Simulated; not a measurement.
# Quasiparticle gap of InS (GaSe type monolayer)

How far does one-shot GW move the PBE gap of InS (GaSe type monolayer)?

Calculated with an electronic-structure code; PBE, then G0W0 on it, plane waves, PAW.

Most raw output is cut from this account.

**1. Starting point**

The cell holds 4 atoms: 2 In and 2 S. Cell: a = 3.875 Å, b = 3.875 Å, c = 33.600 Å, α = 90.0°, β = 90.0°, γ = 120.0°. Vacuum lies along c.

The structure was relaxed with PBE-D3(BJ). At the settings of the band run the largest force is still 0.07 eV/Å. The runs that relaxed it are not among those shown. The Coulomb interaction is cut off across the vacuum.

**2. The PBE band structure**

The cheap functional maps the bands first; the places of the edges decide which points the dearer methods must see.

This step: DFT, PBE, plane waves, PAW; PAW set soft_1.

input.yaml

```yaml
crystal:
  lattice:
    - [3.8746893249, 0.0, 0.0]
    - [-1.9373446625, 3.3555793872, 0.0]
    - [0.0, 0.0, 33.6]
  atoms:
    - { symbol: In, position: [0.3333333333, 0.6666666667, 0.5416468943] }
    - { symbol: In, position: [0.3333333333, 0.6666666667, 0.4583531057] }
    - { symbol: S, position: [0.6666666667, 0.3333333333, 0.5771881512] }
    - { symbol: S, position: [0.6666666667, 0.3333333333, 0.4228118488] }
  periodic: [true, true, false]
kpoints:
  mp_grid: { grid: [6, 6, 1] }
  band_path:
    path:
      - [0, 0, 0]
      - [0.5, 0, 0]
      - [0.3333333333333, 0.3333333333333, 0]
      - [0, 0, 0]
    npoints: 10
hamiltonian:
  xc: pbe
  pseudopotentials: { kind: paw, paw: { folder: soft_1 } }
scf:
  occupations: { method: fermi_dirac, width: 0.02 }
  n_extra_bands: 5
output:
  eigenvalues: true
  forces: true
  stress: true
  write_density: true
  write_potential: true
  elf: true
  volumetric_format: npy
```

On the command line:

```sh
> dft run input.yaml --threads 8 --pin off --max-ram 17510MiB --backend cpu --events-out ev --progress --plain --runs-dir out
```

Run time: 2.2 s. Hardware: 8 threads of INTEL XEON PLATINUM 8581C at 2.10GHz (Emerald Rapids), shared host; peak memory 0.96 GiB; 15 s of CPU time.

Numbers from this step:

* filled bands: 19
* gap: 1.854 eV
* valence top at: k = (0.100, 0.100, 0.000)
* conduction bottom at: Γ
* least direct gap: 1.942 eV
* cell height: 33.60 Å
* thickness between outer atoms: 5.187 Å
* ionisation potential (top face): 6.404 eV
* electron affinity (top face): 4.550 eV

The gap is indirect, with the least direct gap 0.09 eV higher.

The electronic bands at the labelled points (eV, zero at the top of the highest nominally filled band):

| point | band 16 | band 17 | band 18 | band 19 | band 20 | band 21 | band 22 | band 23 |
| --- | --- | --- | --- | --- | --- | --- | --- | --- |
| Γ | -0.72 | -0.65 | -0.65 | -0.09 | 1.85 | 3.29 | 5.62 | 5.62 |
| halfway | -1.83 | -1.26 | -1.14 | -0.05 | 3.01 | 3.30 | 5.17 | 5.20 |
| M | -1.72 | -1.61 | -1.56 | -0.82 | 2.43 | 2.76 | 4.47 | 4.94 |
| halfway | -2.35 | -1.97 | -1.45 | -0.80 | 2.77 | 3.24 | 4.70 | 5.06 |
| K | -2.95 | -1.78 | -1.38 | -0.89 | 2.73 | 3.54 | 4.26 | 5.31 |
| halfway | -1.77 | -1.75 | -1.56 | -0.09 | 3.29 | 3.60 | 4.85 | 5.57 |
| Γ | -0.72 | -0.65 | -0.65 | -0.09 | 1.85 | 3.29 | 5.62 | 5.62 |

Valence density in the ca plane at fractional y = 0.333, with atoms of S within 0.2 Å of it. It is the smooth field of the valence electrons, not physical close to the nuclei.

Ten even steps from '0' (0.0 e/Å³) to '9' (1.1 e/Å³), each cell a mean:
```
00000000000000000013443210000011244421000000
00000000000000000148996310000001489963000000
00000000000000000279578410000002595795100000
00000000000000000279478410000002695695100000
00000000000000000158996310000002489973100000
00000000000000000024553210000001245531000000
00000000000000000001122211000011222110000000
00000000000000000000011221100112211000000000
00000000000000000000011221100112210000000000
00000000000000000001112111000011221100000000
```
Columns run along c (16.0 Å, from fractional 0.20 to 0.68 of the cell), rows up along a (3.9 Å). Atoms in or near the plane, at fractional coordinates: S at (0.58, 0.67), S at (0.42, 0.67).

ELF in the ca plane at fractional y = 0.333, with atoms of S within 0.2 Å of it. It is the smooth field of the valence electrons, not physical close to the nuclei.

Values, 6 rows by 16 columns, each cell a mean:
```
0.00 0.00 0.00 0.00 0.02 0.25 0.73 0.80 0.53 0.15 0.14 0.42 0.78 0.78 0.35 0.03
0.00 0.00 0.00 0.00 0.04 0.44 0.88 0.34 0.67 0.11 0.06 0.58 0.36 0.85 0.56 0.08
0.00 0.00 0.00 0.00 0.04 0.40 0.87 0.53 0.66 0.11 0.07 0.56 0.54 0.86 0.53 0.07
0.00 0.00 0.00 0.00 0.01 0.16 0.58 0.72 0.41 0.20 0.21 0.33 0.70 0.65 0.24 0.02
0.00 0.00 0.00 0.00 0.00 0.01 0.08 0.19 0.20 0.33 0.37 0.21 0.20 0.10 0.02 0.00
0.00 0.00 0.00 0.00 0.00 0.03 0.18 0.32 0.22 0.31 0.35 0.21 0.31 0.22 0.04 0.00
```
Columns run along c (16.0 Å, from fractional 0.20 to 0.68 of the cell), rows up along a (3.9 Å). Atoms in or near the plane, at fractional coordinates: S at (0.58, 0.67), S at (0.42, 0.67).

**3. The quasiparticle correction**

G0W0 replaces the xc potential by the self-energy, built once from these orbitals. Only a window of levels is corrected, while the sums run over the empty bands that the input names. This step takes PAW set soft_1 files.

This step: G0W0 on PBE, plane waves, PAW; PAW set soft_1.

input.yaml, the sections that differ from step 2:

```yaml
kpoints:
  mp_grid: { grid: [6, 6, 1] }
scf:
  occupations: { method: fixed }
  convergence: { dr2_threshold: 1.0e-10 }
gw:
  n_empty_bands: 404
  ecut_chi: 55.0
  qp_bands: [v2, c2]
  qp_kpoints: band_edges
  screening: { model: contour_deformation }
# crystal, hamiltonian: as in step 2
# output: removed
```

Run time: 68 s. Hardware: 8 threads; peak memory 7.3 GiB.

Numbers from this step:

```
bands summed                                 : 423
plane waves in the screening matrix          : 419
q-points in the mesh                         : 36
G0W0 gap on the mesh                         : 3.187 eV
k of the valence top                         : 0, 0.1667, 0
k of the conduction bottom                   : 0, 0, 0
starting gap on the mesh                     : 1.857 eV
Z at the valence top                         : 0.7478
Z at the conduction bottom                   : 0.7794
least direct G0W0 gap on the computed points : 3.281 eV
```

The gap on the mesh goes from 1.86 eV to 3.19 eV, a correction of +1.33 eV. Between the two edge states, bare exchange in place of the xc potential would open the gap by 5.83 eV, and correlation takes back 4.50 eV.

Limits: finite bands, cutoff and mesh; coarse mesh for a sheet; no spin-orbit coupling. v1 is the top filled band, c1 the lowest empty one. The levels before and after the correction (eV, zero at the valence-band top of each column):

|  | conduction bottom | valence top |
| --- | --- | --- |
| Kohn-Sham | 1.86 | 0.00 |
| G0W0 | 3.19 | 0.00 |

|  | level | occupation | energy (eV) |
| --- | --- | --- | --- |
| Kohn-Sham | Γ v2 | 2 | -0.650 |
| Kohn-Sham | Γ v1 | 2 | -0.085 |
| Kohn-Sham | Γ c1 | 0 | 1.857 |
| Kohn-Sham | Γ c2 | 0 | 3.293 |
| Kohn-Sham | (0 0.167 0) v2 | 2 | -0.906 |
| Kohn-Sham | (0 0.167 0) v1 | 2 | 0.000 |
| Kohn-Sham | (0 0.167 0) c1 | 0 | 2.706 |
| Kohn-Sham | (0 0.167 0) c2 | 0 | 3.955 |
| G0W0 | Γ v2 | 2 | -0.558 |
| G0W0 | Γ v1 | 2 | -0.094 |
| G0W0 | Γ c1 | 0 | 3.187 |
| G0W0 | Γ c2 | 0 | 4.620 |
| G0W0 | (0 0.167 0) v2 | 2 | -0.845 |
| G0W0 | (0 0.167 0) v1 | 2 | 0.000 |
| G0W0 | (0 0.167 0) c1 | 0 | 4.161 |
| G0W0 | (0 0.167 0) c2 | 0 | 5.286 |

How the two edges are built up, in eV (the quasiparticle level is the starting level plus Σx plus Σc less Vxc):

| run | edge | start | Σx | Σc | Vxc | Z | QP |
| --- | --- | --- | --- | --- | --- | --- | --- |
| G0W0 | valence top | -6.41 | -16.17 | 1.59 | -13.99 | 0.75 | -7.00 |
| G0W0 | conduction bottom | -4.55 | -9.88 | -2.90 | -13.52 | 0.78 | -3.81 |

**4. What spin-orbit coupling does to the gap**

Spin-orbit coupling can split or shift the edges; a non-collinear run measures by how much.

This step: DFT, PBE with spin-orbit coupling, plane waves, PAW; PAW set soft_1.

input.yaml

```yaml
crystal:
  lattice:
    - [3.8746893249, 0.0, 0.0]
    - [-1.9373446625, 3.3555793872, 0.0]
    - [0.0, 0.0, 33.6]
  atoms:
    - { symbol: In, position: [0.3333333333, 0.6666666667, 0.5416468943] }
    - { symbol: In, position: [0.3333333333, 0.6666666667, 0.4583531057] }
    - { symbol: S, position: [0.6666666667, 0.3333333333, 0.5771881512] }
    - { symbol: S, position: [0.6666666667, 0.3333333333, 0.4228118488] }
  periodic: [true, true, false]
kpoints:
  mp_grid: { grid: [6, 6, 1] }
  band_path:
    path:
      - [0.0, 0.0, 0.0]
      - [0.5, 0.0, 0.0]
      - [0.3333333333, 0.3333333333, 0.0]
      - [0.1, 0.1, 0.0]
    npoints: 1
hamiltonian:
  xc: pbe
  pseudopotentials: { kind: paw_fr, paw: { folder: soft_1 } }
scf:
  occupations: { method: fixed }
  n_extra_bands: 10
magnetization:
  noncollinear: true
  spin_orbit: true
output:
  eigenvalues: true
  forces: true
  stress: true
```

The job ended after 6.1 s (8 threads; peak memory 2.4 GiB; 43 s of CPU time).

Numbers from this step:

| Quantity | Value |
| --- | --- |
| gap | 1.854 eV |
| valence top at | k = (0.100, 0.100, 0.000) |
| conduction bottom at | Γ |
| least direct gap | 1.940 eV |
| cell height | 33.60 Å |
| thickness between outer atoms | 5.187 Å |
| ionisation potential (top face) | 6.400 eV |
| electron affinity (top face) | 4.546 eV |

The gap is that of PBE.

With spin-orbit coupling the PBE gap goes from 1.854 eV to 1.854 eV, a change of −0.0001 eV, read at the same corners and edge points and on the mesh. Added to the G0W0 gap, 3.184 eV (3.187 eV on the mesh, less 0.003 eV for edges off it), it gives 3.183 eV.

**5. Summary of results**

```json
{
 "PBE gap": "1.85 eV, indirect",
 "G0W0 gap on the mesh": "3.19 eV, from k = (0.000, 0.167, 0.000) to k = Γ",
 "with the spin-orbit change": "3.18 eV",
 "GW settings": "6×6×1 mesh, 404 empty bands, screening to 55 eV, PAW set soft_1 files",
 "known limits": "not at the basis limit; coarse mesh for a sheet"
}
```

In words: G0W0 changes the gap by +1.33 eV, from 1.86 eV to 3.19 eV on the mesh: the valence edge shifts by −0.59 eV and the conduction edge by +0.74 eV on the run's own scale; in a sheet such absolute shifts are far from their band limit. Z is 0.75 and 0.78 at the edges, as usual for well-defined quasiparticles. The GW step took 68 s, about 31 times the 2.2 s of the PBE step. The run is at finite bands, cutoff and mesh; with a second rung (182 bands and 30 eV gave 3.20 eV, 423 bands and 55 eV 3.19 eV), a line in one over the bands estimates the limit at 3.18 eV on this mesh. The mesh in the plane is coarse for a sheet; gap and any exciton binding can still move on denser ones.

[Paths, hosts, dates, memory and timing lines, banners, echoed tables and standing remarks are left out of the program output.]

[Logs are printed without paths, hosts, clocks, repeated set-up lines and the standing remarks that a program may print on its own settings, such as how far it seeks lower states.]

[Runs of the session that timed out or met a known fault of the program may be left out.]

[Cells called generated may have been cut or substituted from an entry of the Crystallography Open Database or the Materials Project.]

[Hosts, paths, dates, database ids (printed as entryN), source tags and the programs' standing remarks are cut or masked in the printed files.]
